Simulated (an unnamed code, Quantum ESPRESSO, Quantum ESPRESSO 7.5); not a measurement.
**Evanescent states of KMgF3, cubic perovskite type, lattice constant set to 3.989 Å**

Aim: how fast states decay in the gap of KMgF3, cubic perovskite type, lattice constant set to 3.989 Å.

Calculated with Quantum ESPRESSO 7.5; plane-wave DFT, LDA, GBRV ultrasoft pseudopotentials (cross-check by the unnamed code with PAW datasets).

### 1. The starting structure

Symmetry: Pm-3m, No. 221, cubic system. The conventional cell has a = 3.989 Å, b = 3.989 Å, c = 3.989 Å, α = 90.00°, β = 90.00°, γ = 90.00°. K has 12 F at 2.82 Å nearest. Nearest to F lie 2 Mg at 1.99 Å and 4 K at 2.82 Å. Mg has 6 F at 1.99 Å nearest. Farther neighbours and most contacts between anions are not listed.

### 2. Ground state

pwcond needs a cell whose third axis lies along the current and stands perpendicular to the other two.

File scf.in:

```
&control
  prefix = 'scf'
  outdir = './out'
  pseudo_dir = './pseudo'
  calculation = 'scf'
  tprnfor = .true.
/
&system
  ibrav = 0
  nat = 5
  ntyp = 3
  ecutwfc = 40
  ecutrho = 200
  occupations = 'fixed'
  nbnd = 24
/
&electrons
  conv_thr = 1e-09
  mixing_beta = 0.6
  electron_maxstep = 120
/
ATOMIC_SPECIES
  K   39.0983  k_lda_v1.4.uspp.F.UPF
  F   18.9984  f_lda_v1.4.uspp.F.UPF
  Mg  24.3050  mg_lda_v1.4.uspp.F.UPF
CELL_PARAMETERS angstrom
  3.98900000000000 0.00000000000000 0.00000000000000
  0.00000000000000 3.98900000000000 0.00000000000000
  0.00000000000000 0.00000000000000 3.98900000000000
ATOMIC_POSITIONS crystal
  K   0.000000000000 0.000000000000 0.000000000000
  F   0.500000000000 0.500000000000 0.000000000000
  Mg  0.500000000000 0.500000000000 0.500000000000
  F   0.500000000000 0.000000000000 0.500000000000
  F   0.000000000000 0.500000000000 0.500000000000
K_POINTS automatic
  6 6 6 0 0 0
```

Command:

```sh
> OMP_NUM_THREADS=1 mpirun -n 2 pw.x -nk 2 -in scf.in > scf.out
```

The log of the run:

```text
Program PWSCF v.7.5 starts
[citation notice left out]

     Parallel version (MPI & OpenMP), running on       2 processor cores
     Number of MPI processes:                 2
     Threads/MPI process:                     1

     MPI processes distributed on     1 nodes
[...]
Current dimensions of program PWSCF are:
     Max number of different atomic species (ntypx) = 10
     Max number of k-points (npk) =  40000
     Max angular momentum in pseudopotentials (lmaxx) =  4
     Message from routine setup:
     using ibrav=0 with symmetry is DISCOURAGED, use correct ibrav instead

     K-points division:     npool     =       2
     Subspace diagonalization in iterative solution of the eigenvalue problem:
     a serial algorithm will be used

     G-vector sticks info
     --------------------
     sticks:   dense  smooth     PW     G-vecs:    dense   smooth      PW
     Sum         885     725    221                20341    14771    2517

     Using Slab Decomposition

     bravais-lattice index     =            0
     lattice parameter (alat)  =       7.5381  a.u.
     unit-cell volume          =     428.3401 (a.u.)^3
     number of atoms/cell      =            5
     number of atomic types    =            3
     number of electrons       =        40.00
     number of Kohn-Sham states=           24
     kinetic-energy cutoff     =      40.0000  Ry
     charge density cutoff     =     200.0000  Ry
     scf convergence threshold =      1.0E-09
     mixing beta               =       0.6000
     number of iterations used =            8  plain     mixing
     Exchange-correlation=  SLA  PZ   NOGX NOGC
                           (   1   1   0   0   0   0   0)

     celldm(1)=   7.538118  celldm(2)=   0.000000  celldm(3)=   0.000000
     celldm(4)=   0.000000  celldm(5)=   0.000000  celldm(6)=   0.000000

     crystal axes: (cart. coord. in units of alat)
               a(1) = (   1.000000   0.000000   0.000000 )
               a(2) = (   0.000000   1.000000   0.000000 )
               a(3) = (   0.000000   0.000000   1.000000 )

     reciprocal axes: (cart. coord. in units 2 pi/alat)
               b(1) = (  1.000000  0.000000  0.000000 )
               b(2) = (  0.000000  1.000000  0.000000 )
               b(3) = (  0.000000  0.000000  1.000000 )

     PseudoPot. # 1 for K  read from file:
     ./pseudo/k_lda_v1.4.uspp.F.UPF
     Pseudo is Ultrasoft + core correction, Zval =  9.0
     Generated by new atomic code, or converted to UPF format
     Using radial grid of  841 points,  6 beta functions with:
                l(1) =   0
                l(2) =   0
                l(3) =   1
                l(4) =   1
                l(5) =   2
                l(6) =   2
     Q(r) pseudized with  6 coefficients,  rinner =    1.500   1.500   1.500
                                                       1.500   1.500

     PseudoPot. # 2 for F  read from file:
     ./pseudo/f_lda_v1.4.uspp.F.UPF
     Pseudo is Ultrasoft, Zval =  7.0
     Generated by new atomic code, or converted to UPF format
     Using radial grid of  799 points,  4 beta functions with:
                l(1) =   0
                l(2) =   0
                l(3) =   1
                l(4) =   1
     Q(r) pseudized with  8 coefficients,  rinner =    0.950   0.950   0.950

     PseudoPot. # 3 for Mg read from file:
     ./pseudo/mg_lda_v1.4.uspp.F.UPF
     Pseudo is Ultrasoft, Zval = 10.0
     Generated by new atomic code, or converted to UPF format
     Using radial grid of  821 points,  7 beta functions with:
                l(1) =   0
                l(2) =   0
                l(3) =   0
                l(4) =   1
                l(5) =   1
                l(6) =   2
                l(7) =   2
     Q(r) pseudized with  8 coefficients,  rinner =    1.200   1.200   1.200
                                                       1.200   1.200

     atomic species   valence    mass     pseudopotential
     K                 9.00    39.09830     K ( 1.00)
     F                 7.00    18.99840     F ( 1.00)
     Mg               10.00    24.30500     Mg( 1.00)

     48 Sym. Ops., with inversion, found

   Cartesian axes

     site n.     atom                  positions (alat units)
         1        K      tau(   1) = (   0.0000000   0.0000000   0.0000000  )
         2        F      tau(   2) = (   0.5000000   0.5000000   0.0000000  )
         3        Mg     tau(   3) = (   0.5000000   0.5000000   0.5000000  )
         4        F      tau(   4) = (   0.5000000   0.0000000   0.5000000  )
         5        F      tau(   5) = (   0.0000000   0.5000000   0.5000000  )

     number of k points=    20
                       cart. coord. in units 2pi/alat
        k(    1) = (   0.0000000   0.0000000   0.0000000), wk =   0.0092593
        k(    2) = (   0.0000000   0.0000000   0.1666667), wk =   0.0555556
        k(    3) = (   0.0000000   0.0000000   0.3333333), wk =   0.0555556
        k(    4) = (   0.0000000   0.0000000  -0.5000000), wk =   0.0277778
        k(    5) = (   0.0000000   0.1666667   0.1666667), wk =   0.1111111
        k(    6) = (   0.0000000   0.1666667   0.3333333), wk =   0.2222222
        k(    7) = (   0.0000000   0.1666667  -0.5000000), wk =   0.1111111
        k(    8) = (   0.0000000   0.3333333   0.3333333), wk =   0.1111111
        k(    9) = (   0.0000000   0.3333333  -0.5000000), wk =   0.1111111
        k(   10) = (   0.0000000  -0.5000000  -0.5000000), wk =   0.0277778
[...]
k(   20) = (  -0.5000000  -0.5000000  -0.5000000), wk =   0.0092593

     Dense  grid:    20341 G-vectors     FFT dimensions: (  36,  36,  36)

     Smooth grid:    14771 G-vectors     FFT dimensions: (  32,  32,  32)

     Estimated max dynamical RAM per process >      59.55 MB

     Estimated total dynamical RAM >     114.13 MB

     Initial potential from superposition of free atoms

     starting charge      39.1970, renormalised to      40.0000
     Starting wfcs are   25 randomized atomic wfcs

     total cpu time spent up to now is        1.3 secs

     per-process dynamical memory:    31.5 Mb

     Self-consistent Calculation

     iteration #  1     ecut=    40.00 Ry     beta= 0.60
     Davidson diagonalization with overlap
     ethr =  1.00E-02,  avg # of iterations =  6.7

     Threshold (ethr) on eigenvalues was too large:
     Diagonalizing with lowered threshold

     Davidson diagonalization with overlap
     ethr =  7.53E-04,  avg # of iterations =  2.9

     total cpu time spent up to now is        2.4 secs

     total energy              =    -328.36615834 Ry
     estimated scf accuracy    <       0.27927408 Ry

     iteration #  2     ecut=    40.00 Ry     beta= 0.60
[...]
total energy              =    -328.43484436 Ry
     estimated scf accuracy    <       0.09014283 Ry

     iteration #  3     ecut=    40.00 Ry     beta= 0.60
[...]
total energy              =    -328.45311843 Ry
     estimated scf accuracy    <       0.00278211 Ry

     iteration #  4     ecut=    40.00 Ry     beta= 0.60
[...]
total energy              =    -328.45350776 Ry
     estimated scf accuracy    <       0.00017412 Ry

     iteration #  5     ecut=    40.00 Ry     beta= 0.60
[...]
total energy              =    -328.45353815 Ry
     estimated scf accuracy    <       0.00000944 Ry

     iteration #  6     ecut=    40.00 Ry     beta= 0.60
[...]
total energy              =    -328.45354119 Ry
     estimated scf accuracy    <       0.00000030 Ry

     iteration #  7     ecut=    40.00 Ry     beta= 0.60
[...]
End of self-consistent calculation

          k = 0.0000 0.0000 0.0000 (  1839 PWs)   bands (ev):

   -67.5654 -35.0191 -35.0191 -35.0191 -22.8822 -17.4022 -16.7146 -16.7146
    -6.5759  -6.5759  -6.5759  -0.1236  -0.1236  -0.1236   1.6930   1.6930
     1.6930   2.0091   2.0091   2.0091   9.2731  12.1321  12.1321  14.3606

          k = 0.0000 0.0000 0.1667 (  1831 PWs)   bands (ev):

   -67.5653 -35.0209 -35.0190 -35.0190 -22.8743 -17.3697 -16.7500 -16.7122
    -6.5709  -6.5603  -6.5603  -0.1051  -0.0933  -0.0933   1.6249   1.6343
     1.6343   1.7377   1.9539   1.9539   9.7625  12.3850  12.4222  14.5076

          k = 0.0000 0.0000 0.3333 (  1839 PWs)   bands (ev):

   -67.5653 -35.0246 -35.0189 -35.0189 -22.8585 -17.2931 -16.8324 -16.7075
    -6.5605  -6.5293  -6.5293  -0.0289  -0.0289  -0.0076   1.1770   1.4936
     1.5130   1.5130   1.8455   1.8455  10.9484  12.8618  12.9203  14.8057

          k = 0.0000 0.0000-0.5000 (  1840 PWs)   bands (ev):

   -67.5653 -35.0264 -35.0189 -35.0189 -22.8505 -17.2440 -16.8845 -16.7051
    -6.5553  -6.5136  -6.5136   0.0059   0.0059   0.1156   0.8386   1.4302
     1.4506   1.4506   1.7917   1.7917  12.1085  12.4364  13.2070  14.9578

          k = 0.0000 0.1667 0.1667 (  1843 PWs)   bands (ev):

   -67.5653 -35.0209 -35.0208 -35.0190 -22.8670 -17.3354 -16.7641 -16.7294
    -6.5938  -6.5457  -6.5376  -0.3088  -0.0533   0.1640   1.3163   1.5790
     1.5797   1.7271   1.8870   1.9818  10.1922  12.6182  12.7068  14.5722

          k = 0.0000 0.1667 0.3333 (  1835 PWs)   bands (ev):

   -67.5653 -35.0245 -35.0207 -35.0189 -22.8524 -17.2533 -16.8372 -16.7323
    -6.5949  -6.5355  -6.5159  -0.3940   0.0353   0.4047   0.8608   1.3763
     1.4634   1.7279   1.7523   1.9248  11.2714  13.0492  13.2252  14.6899

[...]
highest occupied, lowest unoccupied level (ev):     2.3319    9.2731

!    total energy              =    -328.45354138 Ry
     estimated scf accuracy    <          8.3E-10 Ry

     The total energy is the sum of the following terms:
     one-electron contribution =    -182.43040250 Ry
     hartree contribution      =     107.01125641 Ry
     xc contribution           =     -53.15318052 Ry
     ewald contribution        =    -199.88121477 Ry

     convergence has been achieved in   7 iterations

     Forces acting on atoms (cartesian axes, Ry/au):

     atom    1 type  1   force =     0.00000000    0.00000000    0.00000000
     atom    2 type  2   force =     0.00000000    0.00000000    0.00000000
     atom    3 type  3   force =     0.00000000    0.00000000    0.00000000
     atom    4 type  2   force =     0.00000000    0.00000000    0.00000000
     atom    5 type  2   force =     0.00000000    0.00000000    0.00000000

     Total force =     0.000000     Total SCF correction =     0.000000

[...]
=------------------------------------------------------------------------------=
   JOB DONE.
=------------------------------------------------------------------------------=
```

The job ended after 7.5 s (2 MPI ranks of Intel Xeon Platinum 8488C (Sapphire Rapids), shared host; peak memory 0.21 GiB).

This step gave:

```
free energy                          : -4468.8381 eV
valence top, on the run's zero       : 2.332 eV
conduction bottom, on the run's zero : 9.273 eV
gap by band count                    : 6.941 eV
```

The program's own clock; routines nest. Time by routine:

| routine | wall time (s) | calls |
| --- | --- | --- |
| PWSCF | 6.19 | 1 |
| electrons | 4.71 | 1 |
| c_bands | 3.38 | 8 |
| cegterg | 2.76 | 80 |
| h_psi | 1.97 | 406 |
| vloc_psi | 1.54 | 406 |
| fftw | 1.46 | 12656 |
| init_run | 1.14 | 1 |
| sum_band | 0.94 | 8 |
| hinit0 | 0.51 | 1 |
| newd | 0.43 | 8 |
| calbec | 0.32 | 526 |
| wfcinit | 0.31 | 1 |
| fft | 0.27 | 51 |

The run needed 7 iterations to bring the estimated error under 1e-09 Ry.

(Continued in part 2 of 3.)

[Logs are printed without paths, hosts, clocks, repeated set-up lines and the standing remarks that a program may print on its own settings, such as how far it seeks lower states.]

[Hosts, paths, dates, database ids (printed as entryN), source tags and the programs' standing remarks are cut or masked in the printed files.]

[Maps of the electrostatic potential energy from the unnamed code leave out the sawtooth potential of an applied field or a dipole correction, so their vacuum need not be flat; planar profiles and work functions include it.]
